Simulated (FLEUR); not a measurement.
## Collinear magnetic orders of free FeCo(001) film, 3 layers with FLEUR

Does free FeCo(001) film, 3 layers prefer parallel or opposed moments?

Calculated with FLEUR MaX-R8.1; LDA (VWN); all-electron FLAPW film, Dirac cores, scalar-relativistic bands.

### 1. The structure

The cell holds 3 atoms: 2 Fe and 1 Co. Its edges and angles: a = 2.857 Å, b = 2.857 Å, c = 16.857 Å, α = 90.0°, β = 90.0°, γ = 90.0°. Layers at typed spacings, unrelaxed. Vacuum lies along c.

Coordinates:

```xyz
3
Lattice="2.8570 0.0000 0.0000 0.0000 2.8570 0.0000 0.0000 0.0000 16.8570" Properties=species:S:1:pos:R:3
Fe    0.0000    0.0000    7.0000
Co    1.4285    1.4285    8.4285
Fe    0.0000    0.0000    9.8570
```

### 2. Start 1: ferro +++

The parallel start is the test of whether parallel moments hold.

inpgen writes inp.xml from crystal.txt; cutoffs, mixing, functional, smearing and local orbitals are then set in the file. The k list default-1 (kpts.xml, not shown) is a Γ-centred 10×10×1 mesh; where the ranks do not divide the number of points, some are split in two of half the weight.

File inp.xml:

```
<?xml version="1.0" encoding="UTF-8" standalone="no"?>
<fleurInput fleurInputVersion="0.39">
   <comment>
      Fe2Co
   </comment>
   <calculationSetup>
      <cutoffs Kmax="3.69" Gmax="11.1" GmaxXC="11.1" numbands="0"/>
      <scfLoop itmax="120" minDistance="0.00002" maxIterBroyd="15" imix="Anderson" alpha="0.03" precondParam="0.0" spinf="2.0" sdNocoIR="T"/>
      <coreElectrons ctail="T" frcor="F" kcrel="1" coretail_lmax="0"/>
      <xcFunctional name="vwn" relativisticCorrections="F"/>
      <magnetism jspins="2"/>
      <soc l_soc="F" theta="0.0" phi="0.0" spav="F"/>
      <expertModes spex="0" secvar="F"/>
      <geometryOptimization l_f="F" forcealpha="1.0" forcemix="BFGS" epsdisp="0.00001" epsforce="0.00001"/>
      <ldaU l_linMix="F" mixParam="0.05" spinf="1.0"/>
   </calculationSetup>
   <cell>
      <bzIntegration valenceElectrons="49.0" mode="hist" fermiSmearingEnergy="0.00183747">
         <kPointListSelection listName="default-1"/>
         <xi:include xmlns:xi="http://www.w3.org/2001/XInclude" href="kpts.xml"> </xi:include>
      </bzIntegration>
      <xi:include xmlns:xi="http://www.w3.org/2001/XInclude" href="sym.xml"> </xi:include>
      <filmLattice scale="1.0" dVac="10.64" dTilda="13.14">
         <bravaisMatrixFilm>
            <row-1>    5.3989475379821998     0.0000000000000000</row-1>
            <row-2>    0.0000000000000000     5.3989475379821998</row-2>
         </bravaisMatrixFilm>
         <vacuumEnergyParameters vacuum="1" spinUp="-.25" spinDown="-.25"/>
      </filmLattice>
   </cell>
   <atomSpecies>
      <species name="Iron (Fe) 2.801" element="Fe" atomicNumber="26">
         <mtSphere radius="2.22" gridPoints="735" logIncrement="0.017"/>
         <atomicCutoffs lmax="8" lnonsphr="6"/>
         <electronConfig flipSpins="F">
            <coreConfig>(1s1/2) (2s1/2) (2p1/2) (2p3/2)</coreConfig>
            <valenceConfig>(3s1/2) (3p1/2) (3p3/2) (4s1/2) (3d3/2) (3d5/2)</valenceConfig>
            <stateOccupation state="(3d3/2)" spinUp="1.4005" spinDown="0.9995"/>
            <stateOccupation state="(3d5/2)" spinUp="3.0" spinDown="0.6"/>
         </electronConfig>
         <energyParameters s="4" p="4" d="3" f="4"/>
         <lo type="SCLO" l="0" n="3" eDeriv="0"/>
         <lo type="SCLO" l="1" n="3" eDeriv="0"/>
      </species>
      <species name="Cobalt (Co2.000" element="Co" atomicNumber="27">
         <mtSphere radius="2.22" gridPoints="735" logIncrement="0.017"/>
         <atomicCutoffs lmax="8" lnonsphr="6"/>
         <electronConfig flipSpins="F">
            <coreConfig>(1s1/2) (2s1/2) (2p1/2) (2p3/2)</coreConfig>
            <valenceConfig>(3s1/2) (3p1/2) (3p3/2) (4s1/2) (3d3/2) (3d5/2)</valenceConfig>
            <stateOccupation state="(3d3/2)" spinUp="1.5" spinDown="1.3"/>
            <stateOccupation state="(3d5/2)" spinUp="3.0" spinDown="1.2"/>
         </electronConfig>
         <energyParameters s="4" p="4" d="3" f="4"/>
         <lo type="SCLO" l="0" n="3" eDeriv="0"/>
         <lo type="SCLO" l="1" n="3" eDeriv="0"/>
      </species>
   </atomSpecies>
   <atomGroups>
      <atomGroup species="Iron (Fe) 2.801">
         <filmPos label="                   1">.0000000000 .0000000000 -2.6994660098</filmPos>
         <filmPos label="                   3">.0000000000 .0000000000 2.6994660098</filmPos>
         <force calculate="T" relaxXYZ="TTT"/>
      </atomGroup>
      <atomGroup species="Cobalt (Co2.000">
         <filmPos label="                   2">1.000/2.000 1.000/2.000 .0000000000</filmPos>
         <force calculate="T" relaxXYZ="TTT"/>
      </atomGroup>
   </atomGroups>
   <output dos="F" band="F" slice="F">
      <bandDOS minEnergy="-.5*Htr" maxEnergy="0.5*Htr" sigma="0.015" storeEVData="T"/>
      <plotting iplot="0" polar="F">
         <plot TwoD="T" vec1="  1.0  0.0  0.0" vec2="  0.0  1.0  0.0" vec3="  0.0  0.0  1.0" zero="  0.0  0.0 -0.5" file="plot"/>
      </plotting>
      <moessbauerParams electricFieldGradient="F" isomerShift="T" coreHyperfine="T" valenceHyperfine="T"/>
   </output>
</fleurInput>
```

File crystal.txt:

```
Fe2Co
&input film=T cartesian=F /
2.85700000000  0.00000000000  0.00000000000
0.00000000000  2.85700000000  0.00000000000
0.00000000000  0.00000000000  1.00000000000
1.8897261246
1.0 1.0 1.0

3
26 0.00000000000  0.00000000000  -2.69946600981 : 2.801
27 0.50000000000  0.50000000000  0.00000000000 : 2.000
26 0.00000000000  0.00000000000  2.69946600981 : 2.801

&kpt div1=10 div2=10 div3=1 gamma=T /
```

Run with:

```sh
$ OMP_NUM_THREADS=1 inpgen -f crystal.txt > inpgen.log  # inp.xml is then edited as shown
$ OMP_NUM_THREADS=1 mpirun -n 4 fleur_MPI > fleur.log
```

The log of the run:

```text
Welcome to FLEUR        (www.flapw.de)
      MaX-Release 8.1          (www.max-centre.eu)

 ========== k-point set info ==========
 Selected k-point list: default-1
 k-point list type: mesh
 0 x 0 x 0
 Number of k points: 24

 ------------Calculation Setup---------------------------
 Number of MPI-tasks      :            4
 Number of PE/node        :            4
 Number of OMP-threads    :            1
 k-points in parallel     :            4
 pe's per k-point         :            1
 No of k-point loops      :            6
 Eigenvalue solver        :       lapack
 Number of basis functions:          354
 Approximate size of matrices (H+S) per k-point:         0.002 GB
 --------------------------------------------------------
 [... lines of the core solver left out ...]
 Iteration:     1   Distance:      30.94649445 me/bohr^3
 [... lines of the core solver left out ...]
 Iteration:     2   Distance:      17.19615834 me/bohr^3
 [... lines of the core solver left out ...]
 Iteration:     3   Distance:      17.83002743 me/bohr^3
 [... lines of the core solver left out ...]
 Iteration:     4   Distance:       9.51312393 me/bohr^3
 [... lines of the core solver left out ...]
 Iteration:     5   Distance:       8.09502348 me/bohr^3
 [... lines of the core solver left out ...]
 Iteration:     6   Distance:       6.89062439 me/bohr^3
 [... lines of the core solver left out ...]
 Iteration:     7   Distance:       5.88479657 me/bohr^3
 [... lines of the core solver left out ...]
[... rest left out ...]

--- out.xml (last complete iteration) ---
<iteration numberForCurrentRun="   33" overallNumber="   33">
         <energyParameters units="Htr">
            <atomicEP atomType="1" spin="1" branch="4s" branchLowest="-3.38" branchHighest="1.55" value="-0.3074228083"/>
            <atomicEP atomType="1" spin="1" branch="4p" branchLowest="-2.13" branchHighest="2.14" value="-0.1728159663"/>
            <atomicEP atomType="1" spin="1" branch="3d" branchLowest="-9.99" branchHighest="-0.11" value="-0.2568586654"/>
            <atomicEP atomType="1" spin="1" branch="4f" branchLowest="-9.99" branchHighest="3.16" value="0.1414091968"/>
            <loAtomicEP atomType="1" spin="1" branch="3s" branchLowest="-29.97" branchHighest="-3.38" value="-3.3889834082"/>
            <loAtomicEP atomType="1" spin="1" branch="3p" branchLowest="-25.56" branchHighest="-2.13" value="-2.1559057601"/>
            <atomicEP atomType="2" spin="1" branch="4s" branchLowest="-3.66" branchHighest="1.44" value="-0.3143686904"/>
            <atomicEP atomType="2" spin="1" branch="4p" branchLowest="-2.31" branchHighest="2.04" value="-0.1763193868"/>
            <atomicEP atomType="2" spin="1" branch="3d" branchLowest="-9.99" branchHighest="-0.12" value="-0.2537102697"/>
            <atomicEP atomType="2" spin="1" branch="4f" branchLowest="-9.99" branchHighest="3.24" value="0.1415360219"/>
            <loAtomicEP atomType="2" spin="1" branch="3s" branchLowest="-32.87" branchHighest="-3.66" value="-3.6641023821"/>
            <loAtomicEP atomType="2" spin="1" branch="3p" branchLowest="-28.17" branchHighest="-2.31" value="-2.3293695921"/>
            <vacuumEP vacuum="1" spin="1" vzIR="-0.2582328080" vzInf="-0.0000234857" value="-0.2500234857"/>
            <atomicEP atomType="1" spin="2" branch="4s" branchLowest="-3.26" branchHighest="1.63" value="-0.2802726420"/>
            <atomicEP atomType="1" spin="2" branch="4p" branchLowest="-2.01" branchHighest="2.22" value="-0.1490974235"/>
            <atomicEP atomType="1" spin="2" branch="3d" branchLowest="-9.99" branchHighest="0.00" value="-0.1677963173"/>
            <atomicEP atomType="1" spin="2" branch="4f" branchLowest="-9.99" branchHighest="3.24" value="0.1623623538"/>
            <loAtomicEP atomType="1" spin="2" branch="3s" branchLowest="-29.91" branchHighest="-3.26" value="-3.2714730854"/>
            <loAtomicEP atomType="1" spin="2" branch="3p" branchLowest="-25.51" branchHighest="-2.01" value="-2.0418281676"/>
            <atomicEP atomType="2" spin="2" branch="4s" branchLowest="-3.58" branchHighest="1.48" value="-0.3122413815"/>
            <atomicEP atomType="2" spin="2" branch="4p" branchLowest="-2.24" branchHighest="2.08" value="-0.1768912488"/>
            <atomicEP atomType="2" spin="2" branch="3d" branchLowest="-9.99" branchHighest="-0.05" value="-0.2008575747"/>
            <atomicEP atomType="2" spin="2" branch="4f" branchLowest="-9.99" branchHighest="3.28" value="0.1389538694"/>
            <loAtomicEP atomType="2" spin="2" branch="3s" branchLowest="-32.83" branchHighest="-3.58" value="-3.5894141355"/>
            <loAtomicEP atomType="2" spin="2" branch="3p" branchLowest="-28.14" branchHighest="-2.24" value="-2.2572164426"/>
            <vacuumEP vacuum="1" spin="2" vzIR="-0.2431241502" vzInf="-0.0000234857" value="-0.2500234857"/>
         </energyParameters>
         <bandgap value="0.0041447536" units="eV"/>
         <sumValenceSingleParticleEnergies value="-65.6654613709" units="Htr"/>
         <FermiEnergy value="-0.1545474899" units="Htr"/>
         <valenceDensity>
            <mtCharges spin="1">
               <mtCharge atomType="1" total="8.7041519" s="1.1684450" p="3.0907169" d="4.4376180" f="0.0056676"/>
               <mtCharge atomType="2" total="8.7721444" s="1.1865677" p="3.1507072" d="4.4213477" f="0.0102856"/>
            </mtCharges>
            <mtCharges spin="2">
               <mtCharge atomType="1" total="5.7687451" s="1.1524139" p="3.0878411" d="1.5221730" f="0.0051576"/>
               <mtCharge atomType="2" total="7.0446231" s="1.1956622" p="3.1771585" d="2.6628699" f="0.0072605"/>
            </mtCharges>
            <spinDependentCharge spin="1" total="28.3733870" interstitial="2.0466855" mtSpheres="26.1804482" vacuum1="0.0731267"/>
            <spinDependentCharge spin="2" total="20.6266132" interstitial="1.9440996" mtSpheres="18.5821133" vacuum1="0.0502001"/>
            <totalCharge value="49.0000002385"/>
         </valenceDensity>
         <allElectronCharges>
            <spinDependentCharge spin="1" total="43.3734018" interstitial="2.0466855" mtSpheres="41.1804630" vacuum1="0.0731267"/>
            <spinDependentCharge spin="2" total="35.6265984" interstitial="1.9440996" mtSpheres="33.5820985" vacuum1="0.0502001"/>
            <totalCharge value="79.0000002386"/>
         </allElectronCharges>
         <magneticMomentsInMTSpheres units="muBohr">
            <globalMagMoment atomType="1" vec="0.00000   0.00000   2.93542"/>
            <localMagMoment atomType="1" vec="0.00000   0.00000   2.93542"/>
            <globalMagMoment atomType="2" vec="0.00000   0.00000   1.72753"/>
            <localMagMoment atomType="2" vec="0.00000   0.00000   1.72753"/>
         </magneticMomentsInMTSpheres>
         <moessbauerParams unitsHFF="kG" unitsIS="e/bohr^3" unitsEFG="Htr/bohr^2">
            <coreHyperfineField atomType="1" hffTotal="-675.65940" isTotal="14875.17619">
               <shell n="1" l="0" hff="-24.03919" isomerShift="13593.53163"/>
               <shell n="2" l="0" hff="-653.73140" isomerShift="1274.65361"/>
               <shell n="2" l="1" hff="2.11119" isomerShift="6.99094"/>
            </coreHyperfineField>
            <coreHyperfineField atomType="2" hffTotal="-471.32750" isTotal="16980.18048">
               <shell n="1" l="0" hff="-18.27786" isomerShift="15498.71136"/>
               <shell n="2" l="0" hff="-454.70015" isomerShift="1472.66296"/>
               <shell n="2" l="1" hff="1.65050" isomerShift="8.80616"/>
            </coreHyperfineField>
            <isomerShift atomType="1" nucleusRadius="0.0000903" averageDensity="15067.33557"/>
            <isomerShift atomType="2" nucleusRadius="0.0000919" averageDensity="17204.07979"/>
         </moessbauerParams>
         <totalEnergy value="    -3932.2067367050" units="Htr">
            <sumOfEigenvalues value="    -2308.9885615435">
               <coreElectrons value="-2243.3231001726"/>
               <valenceElectrons value="-65.6654613709"/>
            </sumOfEigenvalues>
            <densityCoulombPotentialIntegral value="-6076.4279255347"/>
            <densityEffectivePotentialIntegral value="-6294.2516626101"/>
            <chargeDenXCDenIntegral value="-164.5538814062"/>
            <FockExchangeEnergyValence value="0.0000000000"/>
            <FockExchangeEnergyCore value="0.0000000000"/>
            <atomTypeDependentContributions atomType="1">
               <electronNucleiInteractionDifferentMTs value="3031.9478478678"/>
               <MadelungTerm value="-12.7308561462"/>
            </atomTypeDependentContributions>
            <atomTypeDependentContributions atomType="2">
               <electronNucleiInteractionDifferentMTs value="1665.2648376164"/>
               <MadelungTerm value="-4.7584519675"/>
            </atomTypeDependentContributions>
            <tkbTimesEntropy value="0.0018250408"/>
            <freeEnergy value="-3932.2085617458"/>
            <extrapolationTo0K value="-3932.2076492254"/>
         </totalEnergy>
         <densityConvergence units="me/bohr^3">
            <chargeDensity spin="1" distance="0.0000090919"/>
            <chargeDensity spin="2" distance="0.0000064071"/>
            <overallChargeDensity distance="0.0000077900"/>
            <spinDensity distance="0.0000136654"/>
         </densityConvergence>
      </iteration>
```

Wall time 28 s (4 MPI ranks of Arm Neoverse V1, shared host); peak memory 0.24 GiB.

Spin moment in the muffin-tin sphere by atom:

| atom | spin moment in the muffin-tin sphere (μB) |
| --- | --- |
| Fe1 | 2.94 |
| Co2 | 1.73 |
| Fe3 | 2.94 |

This step gave:

- free energy: -107000.8460 eV
- program's band gap on this mesh (in a metal only a level spacing): 0.004145 eV
- magnetization: 7.747 μB
- final state: ferromagnetic

After 33 cycles the largest moment stands at 2.94 μB.

(Part 1 of 3 ends here.)

[Logs and program files are shortened in this print: banners, set-up blocks, solver, clock and traceback lines can be left out without a mark of their own.]

[Logs are printed without paths, hosts, clocks, repeated set-up lines and the standing remarks that a program may print on its own settings, such as how far it seeks lower states.]

[Hosts, paths, dates, database ids (printed as entryN), source tags and the programs' standing remarks are cut or masked in the printed files.]

[Where a cell is said to come from a database of computed structures, the database is the Materials Project.]
